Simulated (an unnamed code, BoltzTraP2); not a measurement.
## Band extrema and thermoelectric coefficients of MgH2 (invented, CdI2 type)

How do electrons and holes move in MgH2 (invented, CdI2 type)? Find the band edges, their curvature and the transport coefficients against doping.

Main program and level: unnamed code; DFT LDA, scalar-relativistic, plane waves, PAW.

### Step 1. Set-up

The structure is trigonal, space group P-3m1 (No. 164). The conventional cell has a = 2.998 Å, b = 2.998 Å, c = 5.348 Å, α = 90.00°, β = 90.00°, γ = 120.00°. Mg has 6 H at 2.12 Å nearest. Nearest to H lie 3 Mg at 2.12 Å. Farther neighbours are not listed.

### Step 2. A first look on a coarse mesh

A coarse mesh with broad smearing shows cheaply whether there is a gap and how far the cell is from rest. The later settings follow from it.

The input, input.yaml:

```yaml
crystal:
  lattice:
    - [2.998133, 0.0, 0.0]
    - [-1.499066, 2.596459, 0.0]
    - [0.0, 0.0, 5.34797]
  atoms:
    - { symbol: Mg, position: [0.0, 0.0, 0.0] }
    - { symbol: H, position: [0.333333, 0.666667, 0.228869] }
    - { symbol: H, position: [0.666667, 0.333333, 0.771131] }
kpoints:
  mp_grid: { grid: [9, 9, 4] }
hamiltonian:
  xc: lda
scf:
  occupations: { method: gaussian, width: 0.1 }
output:
  forces: true
  stress: true
  eigenvalues: true
```

Launch:

```
> dft run input.yaml --threads 2 --pin off --max-ram 5120MiB --backend cpu --events-out ev --progress --plain --runs-dir out
```

Numbers of over 12 decimals in the logs are rounded to 6 here.

Log:

```text
Warning: the atoms were moved onto the symmetric positions of the space group found under crystal.symmetry.tolerance 1.0e-5 (fractional; no operation is sought that the atoms, as they stand in a round, miss by more than twice it, and no atom is moved by as much as it), and the run uses the moved positions. Before a round's move an operation carried an atom to 3.00e-6 Å from where it should land, the largest such dist [...]
Engine: dft, aarch64-unknown-linux-gnu
Pseudopotentials: kind: paw
Pseudopotential: Mg, paw, valence charge 10, recommended cutoff 420 eV (normal), Mg.paw
Pseudopotential: H, paw, valence charge 1, recommended cutoff 420 eV (normal), H.paw
Functional definition: SPW92
  exchange = slater_x
  correlation = pw_c
Crystal: 3 atoms, lattice volume = 41.631 Å³
Basis set: ecut = 420 eV, 785 PW (Γ)
Bands: 10, of which v1, the nominal top of the filled ones, is band 6 counted from 1 (5 counted from 0)
Symmetry: 12 space group operations
Space group: P-3m1 (ITA 164), of the structure as read, at distance tolerance 3.5e-5 Å
k-points: 43 of 324
Non-local potential: Mg, projectors of the file, l = 0: 3, l = 1: 2, l = 2: 1
Non-local potential: H, projectors of the file, l = 0: 2, l = 1: 1
PAW form: soft (Blöchl's): semilocal exchange-correlation on the pseudo side does not see the compensation charge
PAW frozen core: Mg, regenerated for the run's functional, and the local potential with it (the file was generated under x = pbe(κ = 0.804, μ = 0.219515), c = pbe(β = 0.066725))
PAW one-centre angular grid: Mg, 110 points (default); XC on 64 Gauss nodes
PAW one-centre angular grid: H, 110 points (default); XC on 64 Gauss nodes
Initial density: superposition of atomic densities (neutral atoms: chi_scale 0, normalization atom), corrected by the library's trained network
Initial wavefunctions: pseudopotential atomic-orbital guess
Functional: x = slater, c = lda
SCF iter   1: F=—  HF=-1932.891280 eV  |F-HF|=—  |Δ(HF+E_count)|=         —  Δρ=9.78e-3  dr2=2.91e-2  ethr=1.77e-3  ⟨swp⟩=5.3  Hψ=2766  notcnv=0
preconditioner: auto → none  [insulator: Δε(μ)=3.706 eV  Ē_g=9.648 eV  σ=0.100 eV  W_gap=1.00  n_scr=2 (ndim 8)  ℏωp=11.5 eV  f_vac=0.160  D(μ)=0.00/eV (n_scr^D=0)  ε∞_Penn≈2.4]
SCF iter   2: F=—  HF=-1932.878458 eV  |F-HF|=—  |Δ(HF+E_count)|=   1.28e-2  Δρ=3.01e-3  dr2=2.62e-3  ethr=2.43e-4  ⟨swp⟩=1.1  Hψ=779  notcnv=0
SCF iter   3: F=—  HF=-1932.877301 eV  |F-HF|=—  |Δ(HF+E_count)|=   1.16e-3  Δρ=1.91e-4  dr2=2.12e-5  ethr=2.18e-5  ⟨swp⟩=3.0  Hψ=689  notcnv=0
SCF iter   4: F=—  HF=-1932.877300 eV  |F-HF|=—  |Δ(HF+E_count)|=   4.28e-7  Δρ=7.00e-5  dr2=2.95e-6  ethr=1.77e-7  ⟨swp⟩=3.0  Hψ=651  notcnv=0
iter 5 did not close the SCF: its close was put off for the readings that it lacked (scf_convergence_deferred on its scf_iter line)
SCF iter   5: F=-1932.877299 eV  HF=-1932.877299 eV  |F-HF|=9.89e-9  |Δ(HF+E_count)|=   1.31e-6  Δρ=1.56e-5  dr2=5.85e-8  ethr=2.46e-8  ⟨swp⟩=2.7  Hψ=640  notcnv=0
SCF iter   6: F=-1932.877299 eV  HF=-1932.877299 eV  |F-HF|=9.01e-9  |Δ(HF+E_count)|=   2.19e-8  Δρ=4.13e-6  dr2=1.30e-8  ethr=4.87e-10  ⟨swp⟩=2.0  Hψ=1555  notcnv=0
SCF 1 converged in 6 iterations: F = -1932.877299 eV  dr2 = 1.30e-8
  greatest PAW one-centre occupation: 1.000 electrons in one spin orbital (limit 2), on the Mg atom at site 0 (counted from 0), in its partial waves of l = 0
SCF converged after 6 iterations
Free energy (F): -1932.877299 eV
Harris-Foulkes:  -1932.877299 eV  (|F-HF|=9.01e-9)
Internal energy: -1932.877299 eV  (E = F + TS)
E sigma→0 (E₀):  -1932.877299 eV
Fermi energy:    1.399976 eV
--- Per-component energies (eV) ---
  E_band       = -403.865973
  E_kinetic    = 100.112889
  E_local      = -2045.968112  (includes V_loc(G=0)·N_el)
  E_nonlocal   = 98.413922
  E_hartree    = 766.061518
  E_xc         = -45.129162
  E_vxc        = -58.758383  (∫ρ·V_xc dr)
  E_paw        = -272.072104  (= ΣΔE_a)
  E_vpaw       = -29.784985  (= ΣTr[D̂ρ^β])
  E_aug_tail   = -0.002163  (compensation charges beyond the density's cutoff)
  E_ewald      = -534.444567
  E_core_change = 0.150479  (= ΣΔE_core)
  E_smearing   = -0.000000  (= −TS)
  E_closure    = 0.000000  (closes the sum)
  Σ components = -1932.877299   (vs F -1932.877299, Δ=0.00e0)
--- Forces (eV/Å), atoms counted from 1 ---
  atom   1  Mg     0.00000000    -0.00000000     0.00000000
  atom   2  H     -0.00000000     0.00000000    -1.05467574
  atom   3  H      0.00000000    -0.00000000     1.05467574
  max |Σ_I F_I| component: 2.17e-19 eV/Å
--- Stress (GPa, compression-positive) ---
       -3.679104       0.000000      -0.000000
        0.000000      -3.679104       0.000000
       -0.000000       0.000000     -10.904298
  P = ⅓ Tr σ = -6.0875 GPa (-60.875 kbar)
--- Band table (eV; the first three rows and the last of 43) ---
  k-point 0: bands = ["-73.7687", "-41.1869", "-41.1721", "-41.1721", "-6.0236", "-2.1425", "3.3977", "12.2544", "12.9763", "14.6003"]
  k-point 1: bands = ["-73.7687", "-41.1869", "-41.1721", "-41.1721", "-5.9000", "-2.6116", "4.5436", "10.4987", "13.1781", "14.6432"]
  k-point 2: bands = ["-73.7687", "-41.1870", "-41.1721", "-41.1721", "-5.7530", "-3.0404", "6.6285", "7.9285", "13.3355", "14.3239"]
  k-point 42: bands = ["-73.7630", "-41.2072", "-41.2072", "-41.1792", "-0.9346", "-0.9346", "4.7524", "5.0316", "5.0316", "6.8080"]
```

Wall time 0.55 s (2 threads of Arm Neoverse V2, shared host); peak memory 0.25 GiB.

A gap read on the k-mesh alone can miss the band edges.

This step gave:

```yaml
free_energy: -1932.8773 eV
pressure: -6.088 GPa
energy_per_atom: -644.2924 eV
volume_per_atom: 13.88 Å³
vbm_k: 0.2222, 0.2222, 0
cbm_k: 0, 0.4444, -0.5
gap_on_the_ground_state_mesh: 3.825 eV
direct_gap_on_the_ground_state_mesh: 4.241 eV
```

Force by atom:

```csv
atom,x (eV/Å),y (eV/Å),z (eV/Å),size
Mg1,0.00,0.00,0.00,0.00
H2,0.00,0.00,-1.05,1.05
H3,0.00,0.00,1.05,1.05
```

The cell starts stretched (-6.1 GPa), and the mesh shows a gap of 3.82 eV.

### Step 3. Rough relaxation

The start is far from rest, so a rough relaxation on the coarse mesh comes first.

input.yaml: that of step 2 with these lines changed.

```diff
@@ -19 +19,6 @@
   eigenvalues: true
+relax:
+  adjacent_minimum: "off"
+  f_tol: 0.05
+  max_steps: 80
+  cell: { stress_tol: 0.5 }
```

Log:

```text
[...]
Crystal: 3 atoms, lattice volume = 41.631 Å³
Basis set: ecut = 420 eV, 785 PW (Γ)
Bands: 10, of which v1, the nominal top of the filled ones, is band 6 counted from 1 (5 counted from 0)
Symmetry: 12 space group operations
[...]
k-points: 43 of 324
[...]
SCF iter   1: F=—  HF=-1932.891280 eV  |F-HF|=—  |Δ(HF+E_count)|=         —  Δρ=9.78e-3  dr2=2.91e-2  ethr=1.77e-3  ⟨swp⟩=5.3  Hψ=2766  notcnv=0
[...]
SCF iter   6: F=-1932.877299 eV  HF=-1932.877299 eV  |F-HF|=9.02e-9  |Δ(HF+E_count)|=   2.19e-8  Δρ=4.13e-6  dr2=1.30e-8  ethr=4.87e-10  ⟨swp⟩=2.0  Hψ=1554  notcnv=0
SCF 1 converged in 6 iterations: F = -1932.877299 eV  dr2 = 1.30e-8
[...]
relax step   1: F+E_penalty+E_count = -1932.87729877 eV  Δ(F+E_penalty+E_count) = +0.000e0 eV  max|allowed force component| = 1.055e0 eV/Å  Δτ_max = 0.0000 Å  P = -6.088 GPa  Ω = 41.631 Å³  (6 SCF iters, dr2 threshold 1.00e-7 eV, accepted)
Crystal: 3 atoms, lattice volume = 39.589 Å³
Basis set: ecut = 420 eV, 749 PW (Γ)
[...]
iter 1 solved again at ethr=9.18e-4 eV; its pass at ethr=3.10e-3 eV (dr2=1.10e-1 eV) is discarded
[...]
SCF iter   5: F=-1933.203531 eV  HF=-1933.203531 eV  |F-HF|=1.21e-8  |Δ(HF+E_count)|=   1.69e-6  Δρ=9.18e-6  dr2=2.34e-8  ethr=2.50e-9  ⟨swp⟩=7.1  Hψ=2360  notcnv=0
SCF 2 converged in 5 iterations: F = -1933.203531 eV  dr2 = 2.34e-8
[...]
relax step   2: F+E_penalty+E_count = -1933.20353068 eV  Δ(F+E_penalty+E_count) = -3.262e-1 eV  max|allowed force component| = 2.362e-1 eV/Å  Δτ_max = 0.1949 Å  P = -1.768 GPa  Ω = 39.589 Å³  energy of the carried Pulay correction = +9.936e-4 eV  (5 SCF iters, dr2 threshold 3.00e-7 eV, accepted)
Crystal: 3 atoms, lattice volume = 38.375 Å³
Basis set: ecut = 420 eV, 737 PW (Γ)
[...]
SCF iter   5: F=-1933.221642 eV  HF=-1933.221642 eV  |F-HF|=7.12e-11  |Δ(HF+E_count)|=   1.88e-7  Δρ=3.36e-6  dr2=2.41e-9  ethr=2.50e-9  ⟨swp⟩=5.8  Hψ=2024  notcnv=0
SCF 3 converged in 5 iterations: F = -1933.221642 eV  dr2 = 2.41e-9
relax step   3: F+E_penalty+E_count = -1933.22164160 eV  Δ(F+E_penalty+E_count) = -1.811e-2 eV  max|allowed force component| = 2.122e-2 eV/Å  Δτ_max = 0.0444 Å  P = +0.147 GPa  Ω = 38.375 Å³  energy of the carried Pulay correction = +1.608e-3 eV  (5 SCF iters, dr2 threshold 3.00e-7 eV, accepted)
[...]
relax step   4: F+E_penalty+E_count = -1933.22497188 eV  Δ(F+E_penalty+E_count) = -3.330e-3 eV  max|allowed force component| = 2.022e-2 eV/Å  Δτ_max = 0.0137 Å  P = -0.081 GPa  Ω = 37.963 Å³  energy of the carried Pulay correction = +1.821e-3 eV  (4 SCF iters, dr2 threshold 3.00e-7 eV, accepted)
[...]
relax step   5: F+E_penalty+E_count = -1933.23549169 eV  Δ(F+E_penalty+E_count) = -1.052e-2 eV  max|allowed force component| = 3.514e-2 eV/Å  Δτ_max = 0.0495 Å  P = -0.250 GPa  Ω = 36.169 Å³  energy of the carried Pulay correction = +2.774e-3 eV  (5 SCF iters, dr2 threshold 3.00e-7 eV, accepted)
[...]
relax step   6: F+E_penalty+E_count = -1933.24577314 eV  Δ(F+E_penalty+E_count) = -1.028e-2 eV  max|allowed force component| = 4.628e-2 eV/Å  Δτ_max = 0.0598 Å  P = -0.125 GPa  Ω = 34.132 Å³  energy of the carried Pulay correction = +3.911e-3 eV  (5 SCF iters, dr2 threshold 3.00e-7 eV, accepted)
[...]
relax step   7: F+E_penalty+E_count = -1933.25132114 eV  Δ(F+E_penalty+E_count) = -5.548e-3 eV  max|allowed force component| = 3.786e-2 eV/Å  Δτ_max = 0.0706 Å  P = +0.158 GPa  Ω = 32.067 Å³  energy of the carried Pulay correction = +5.129e-3 eV  (6 SCF iters, accepted)
[...]
SCF iter   4: F=-1933.249297 eV  HF=-1933.249297 eV  |F-HF|=7.73e-12  |Δ(HF+E_count)|=   2.82e-9  Δρ=2.61e-7  dr2=1.52e-11  ethr=1.77e-11  ⟨swp⟩=2.0  Hψ=1425  notcnv=0
SCF 8 converged in 4 iterations: F = -1933.249297 eV  dr2 = 1.52e-11
relax step   8: F+E_penalty+E_count = -1933.24929689 eV  Δ(F+E_penalty+E_count) = +2.024e-3 eV  max|allowed force component| = 3.748e-2 eV/Å  Δτ_max = 0.0000 Å  P = +0.097 GPa  Ω = 32.067 Å³  stress off target by 3.08e-1 GPa  SCF on the basis re-selected at this cell (its energy is not comparable with the rows above)  (4 SCF iters)
basis re-selected at this cell: Δ(F+E_penalty+E_count) = +2.024e-3 eV, ΔP = -0.061 GPa vs the last step (what re-selecting the basis moved, of the pressure what is left beyond the Pulay correction that the steps carried, after the strain that the cell walked since its last selection, with what the two solves' SCF thresholds leave and, on support functions, any second-order correction that the steps lacked; it is no measure of the basis error at this ecutwfc). The dense FFT grid was sized anew with the basis: this SCF ran on 20×20×30 points, the steps before it on 24×24×36, so part of this shift can come from that change (see relax.cell in the input reference). [rest of the remark cut]
SCF converged after 4 iterations
Free energy (F): -1933.249297 eV
[...]
Internal energy: -1933.249297 eV  (E = F + TS)
E sigma→0 (E₀):  -1933.249297 eV
Fermi energy:    3.303016 eV
[...]
--- Forces (eV/Å), atoms counted from 1 ---
  atom   1  Mg     0.00000000     0.00000000     0.00000000
  atom   2  H      0.00000000    -0.00000000     0.03748220
  atom   3  H     -0.00000000     0.00000000    -0.03748220
  max |Σ_I F_I| component: 1.39e-17 eV/Å
--- Stress (GPa, compression-positive) ---
       -0.008588      -0.000000      -0.000000
       -0.000000      -0.008588       0.000000
       -0.000000       0.000000       0.308319
  P = ⅓ Tr σ = 0.0970 GPa (0.970 kbar)
--- Band table (eV; the first three rows and the last of 43) ---
[...]
--- Relaxed structure (7 steps of the walk, 7 accepted, 1 SCFs on fresh bases) ---
  F+E_penalty+E_count = -1933.24929689 eV   max|allowed force component| = 3.748e-2 eV/Å   (the final SCF, on the basis selected at the relaxed cell)
  cell:  # Å, volume = 32.0669 Å³
    - [2.971308, -2.860922674560745e-7, -3.7399885831704684e-17]
    - [-1.485654, 2.573228, 3.739988583170466e-17]
    - [-6.67126740149151e-17, 3.851658886544206e-17, 4.194031]
  atoms:
    - { symbol: Mg, position: [0, 0, 8.64987886856412e-19] }
    - { symbol: H, position: [0.333333, 0.666667, 0.220307] }
    - { symbol: H, position: [0.666667, 0.333333, 0.779693] }
```

The job ended after 4.5 s (2 threads; peak memory 0.28 GiB).

Relaxation path:

| step | energy less that of the first step (eV) | largest force component (eV/Å) | pressure (GPa) | volume (Å³) |
| --- | --- | --- | --- | --- |
| 1 | 0.0000 | 1.0547 | -6.09 | 41.63 |
| 2 | -0.3262 | 0.2362 | -1.77 | 39.59 |
| 3 | -0.3443 | 0.0212 | 0.15 | 38.38 |
| 4 | -0.3477 | 0.0202 | -0.08 | 37.96 |
| 5 | -0.3582 | 0.0351 | -0.25 | 36.17 |
| 6 | -0.3685 | 0.0463 | -0.12 | 34.13 |
| 7 | -0.3740 | 0.0379 | 0.16 | 32.07 |
| 8* | -0.3720 | 0.0375 | 0.10 | 32.07 |

Relaxation steps marked * repeat the geometry before them on a plane-wave basis chosen anew for their cell, so energy and pressure can jump there.

The run keeps the 12 symmetry operations that it works with, so distortions that break them were not tested.

| cell as run | before | after | change |
| --- | --- | --- | --- |
| a (Å) | 2.998 | 2.971 | -0.9 % |
| b (Å) | 2.998 | 2.971 | -0.9 % |
| c (Å) | 5.348 | 4.194 | -21.6 % |
| volume (Å³/atom) | 13.88 | 10.69 | -23.0 % |

The atoms that moved most (Å, as changes of fractional coordinates times the final cell):

```
atom     dx     dy      dz  length
  H3  0.000  0.000   0.036   0.036
  H2  0.000  0.000  -0.036   0.036
```

The relaxed structure:

```cif
data_structure
_symmetry_space_group_name_H-M 'P 1'
_symmetry_Int_Tables_number 1
_cell_length_a 2.9713
_cell_length_b 2.9713
_cell_length_c 4.1940
_cell_angle_alpha 90.000
_cell_angle_beta 90.000
_cell_angle_gamma 120.000
_cell_volume 32.07
loop_
_atom_site_label
_atom_site_type_symbol
_atom_site_fract_x
_atom_site_fract_y
_atom_site_fract_z
_atom_site_occupancy
Mg1 Mg 0.00000 0.00000 0.00000 1
H2 H 0.33333 0.66667 0.22031 1
H3 H 0.66667 0.33333 0.77969 1
```

This step gave:

- free energy: -1933.2493 eV
- pressure: 0.09705 GPa
- energy per atom: -644.4164 eV
- volume per atom: 10.69 Å³
- VBM k: 0.1111, 0.2222, 0
- gap on the ground-state mesh: 3.662 eV
- direct gap on the ground-state mesh: 4.658 eV

The relaxation ends with a largest force component of 0.037 eV/Å and a pressure of 0.10 GPa.

[end of part 1 of 4]

[Launcher and loader lines and one remark on files are left out of these logs.]

[Logs are printed without paths, hosts, clocks, repeated set-up lines and the standing remarks that a program may print on its own settings, such as how far it seeks lower states.]

[Hosts, paths, dates, database ids (printed as entryN), source tags and the programs' standing remarks are cut or masked in the printed files.]
